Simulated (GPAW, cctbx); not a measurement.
# How far are the atoms of GaIr from free atoms?

Question: by how much does bonding change the X-ray structure factors of GaIr, and what does a routine refinement make of it?

The structure was built from the caesium chloride structure type, with a starting volume within about 10 % of a database entry's, and then relaxed; it need not be the stable form. All numbers below are calculated.

## 1. Find the equilibrium geometry

The density hangs on the geometry, so cell and atoms are relaxed first, with the symmetry held. The cutoff is set higher than for the density because stress converges slowly with plane waves.

Settings: GPAW 26.7.0, PBE, 570 eV, 6×6×6 k-points, Fermi–Dirac width 0.1 eV, BFGS to 0.03 eV/Å.

```text
cell
1.0
     3.087589547    0.000000000    0.000000000
     0.000000000    3.087589547    0.000000000
     0.000000000    0.000000000    3.087589547
Ga Ir
1 1
Direct
0.000000000 0.000000000 0.000000000
0.500000000 0.500000000 0.500000000
```

```console
$ OMP_NUM_THREADS=1 gpaw python run.py > gpaw.log
```

```text
BFGS:    0      -13.049812        0.527835
BFGS:    1      -13.059176        0.316010
BFGS:    2      -13.063986        0.014342
cell  3.0587 3.0587 3.0587  90.00 90.00 90.00
volume 28.617 A^3, largest force 0.000 eV/A, largest stress 0.16 GPa
```

After 2 steps the volume has changed by -2.8 % and the energy by -0.014 eV; the largest stress left is 0.16 GPa. It took 33 s on 1 core of Intel(R) Xeon(R) Processor @ 2.80GHz (Skylake/Cascade Lake) (shared host), peak memory 0.16 GiB.

Relaxed structure: Pm-3m (no. 221), a = 3.0587 Å, b = 3.0587 Å, c = 3.0587 Å, α = 90.00°, β = 90.00°, γ = 90.00°.

```
atom  mult.    x    y    z
 Ir1      1  1/2  1/2  1/2
 Ga1      1    0    0    0
```

## 2. Density and charge transfer

X-rays see the whole electron density, so the PAW density is rebuilt with its core regions. Subtracting spherical free atoms from the same code cancels the cores and leaves the deformation density Δρ, the part due to bonding.

Settings: PBE, 450 eV, 8×8×8 k-points, Fermi–Dirac width 0.1 eV; primitive cell of 2 atoms.

```console
$ OMP_NUM_THREADS=1 gpaw python run.py > gpaw.log
```

```text
|iter:   1|       0s |  -13.080009 | +0.13 |       |
|iter:   2|       1s |  -13.064161 | -2.31 | -1.34 |
|iter:   3|       2s |  -13.024988 | -2.25 | -1.38 |
...
|iter:   6|       5s |  -13.031965c| -4.74 | -2.98 |
|iter:   7|       6s |  -13.031971c| -6.38 | -3.65 |
|iter:   8|       6s |  -13.031971c| -7.54c| -4.45c|
```

```text
grid (30, 30, 30)  electrons 108.000  moved by bonding 0.380 e
deformation density beyond 0.5 A of the nuclei: max 0.148, min -0.212 e/A^3
atom        x       y       z   Voronoi charge  moment
Ir1    0.5000  0.5000  0.5000     -0.149       0.00
Ga2    0.0000  0.0000  0.0000      0.149       0.00
mean inner potential of superposed free atoms 31.157 V
total magnetic moment 0.000 muB
```

Deformation density in a plane through the shortest contact of the Ir atom at the origin, in 0.01 e/Å³ (clipped at ±99); x from -1.6 to 4.2 Å, y from 2.4 down to -2.4 Å:

```text
  .  13   5   3  -3  -6   .   .  -8  -1   3   7   7   .   .  11
-12  -9  -1   2  -1  -8  -5  -7  -7  -1   2   1   8   8 -17  -4
 -2  -4   1   3   2  -1  -4  -5  -3   0   1   2   4   4  -5  -2
  2   2   3   1   2   3   2   1   0  -1   0   1   3   3   2   3
  2   2  -1  -7   3   7   1   1   0  -3  -6  -6  -4   0   2   2
  0   2   0 -14   .   7   3   2   1  -6  -6   .  -7  -4   2   1
  0   4   9   .   .   .  12   3   1  -7   .   .   .  -5   2   4
  0   2   2   8   . -18  -1   2   1  -6  -6   .  -8  -4   1   2
  0   1   1   5   6  -7  -3   2   2  -1  -4  -6  -6  -2   1   1
  0   0   2   3   2   1   2   3   2   3   2   1  -1  -1   0   1
 -2  -4  -4  -1   1   3   2  -3  -4   5   3   2   1  -1  -3  -5
 -6  -8  -4  -8  -3   2   1  -6 -16  13   6   0   2  -2  -8  -6
 -7   .   .  -3  -5   2   4  13   .   .  11   5   3  -3  -7   .
```

Atoms in or within 0.15 Å of the plane: Ir (0.0, 0.0), Ga (2.6, 0.0) Å. Dots mark points within about 0.45 Å of a nucleus; large values next to them are atomic features.

Ir gains most (-0.15 e) and Ga loses most (+0.15 e), as electronegativity suggests. Along the shortest contact from the Ir atom at the map's origin, Ir–Ga at 2.65 Å, Δρ is +0.03 e/Å³ at the midpoint and highest, +0.15, 0.57 Å from Ir (points within 0.5 Å of a nucleus left out): little piles up between the atoms, as is usual in a metallic crystal, which this run finds. At the midpoints of other shortest contacts it is +0.03 (Ir–Ir, 3.06 Å) and -0.01 (Ga–Ga, 3.06 Å) e/Å³. Point values carry grid noise of about 0.01 e/Å³. The run needed 8 iterations, 14 s.

## 3. Structure factors

The Fourier components of Δρ, added to those of the free atoms, give the static X-ray structure factors; the Mott–Bethe relation turns them into the Fourier components V of the potential that fast electrons feel.

```text
static structure factors of the conventional cell: F in electrons, V (Mott-Bethe) in volts
   h  k  l      d  |F| table  |F| free   |F| DFT   change   |V| free  |V| DFT  change %
   0  1  0  3.0587    41.791    41.738    41.880    0.142     6.387    6.173     -3.3
   0  1  1  2.1628    86.631    86.484    86.379   -0.105    16.121   16.200      0.5
   1  1  1  1.7659    36.899    36.936    36.919   -0.017     4.527    4.536      0.2
   0  2  0  1.5293    76.524    76.367    76.299   -0.068    11.851   11.876      0.2
   0  2  1  1.3679    34.060    34.103    34.053   -0.050     3.566    3.580      0.4
   1  2  1  1.2487    69.505    69.400    69.477    0.077     9.640    9.621     -0.2
   0  2  2  1.0814    64.143    64.067    64.139    0.073     8.229    8.216     -0.2
   1  2  2  1.0196    30.551    30.563    30.545   -0.018     2.570    2.573      0.1
   0  3  0  1.0196    30.551    30.563    30.417   -0.146     2.570    2.595      0.9
   0  3  1  0.9672    59.840    59.775    59.744   -0.031     7.227    7.231      0.1
   1  3  1  0.9222    29.291    29.290    29.225   -0.065     2.276    2.285      0.4
```

The largest X-ray change is -0.15 e on 030, 0.5 % of |F|. For electrons V goes as (Z − F)/g², so a change of F counts against Z − F, which is small at low angle and wherever the atoms' terms cancel: |V| of 010 moves by -3.3 % (6.39 to 6.17 V) against +0.3 % in |F|. The last three rows still change by up to 0.15 e, so the effect has not died out in this range. The tabulated Hartree–Fock atoms differ from the free DFT atoms by up to 0.16 e, so the choice of reference atom matters too.

## 4. What a spherical-atom refinement makes of it

Routine crystallography fits spherical atoms. To see the bias, intensities are simulated from tabulated atoms plus the DFT change ΔF, so that bonding alone can misfit (1356 reflections of the full sphere, merged to the counts below, to 0.45 Å, 0.5 % proportional noise plus counting noise, assumed isotropic U as listed, Δρ smeared by the mean U) and refined with cctbx over different ranges.

```
                    range  data      R1  GooF  U Ir1 (true 0.0059)  U Ga1 (true 0.0084)  largest shift (Å)  Δρ max, min (e/Å³)
                 all data    54  0.0014  1.02               0.0059               0.0084             0.0000         0.19, -0.21
 low resolution, d > 0.84    13  0.0009  0.90               0.0058               0.0083             0.0000         0.04, -0.08
     high order, d < 0.75    39  0.0017  1.06               0.0059               0.0084             0.0000         0.18, -0.18
occupancies free, d > 0.7    20  0.0010  1.01               0.0059               0.0082             0.0000         0.08, -0.10
```

With all data GooF is 1.02, so at this noise the bonding hardly shows; the top residual peak, near noise level, lies 1.28 Å from Ir and 1.37 Å from Ga, between them. No U is off by more than 3 s.u. at low resolution. Symmetry fixes every coordinate, so the shifts are zero by construction. With Ir1 held at 1 and the scale free, the other occupancies refine to Ga1 0.998(0.002), within three s.u. of full.

## 5. Answer

Bonding moves 0.38 e in the primitive cell of GaIr and changes the structure factors of the conventional cell in the table above by at most 0.15 e (030, 0.5 %). The shortest bond, Ir–Ga, has Δρ = +0.03 e/Å³ at its midpoint, with no localised bond charge. With all data GooF is 1.02, so at this noise the bonding hardly shows. Limits: static density, frozen cores, no spin–orbit coupling.

[Outputs are excerpts: Python notices, other lines and further rows are left out; steps that failed or that the build refused (PBEsol, TPSS) are not shown.]

[Logs are printed without paths, hosts, clocks, repeated set-up lines and the standing remarks that a program may print on its own settings, such as how far it seeks lower states.]
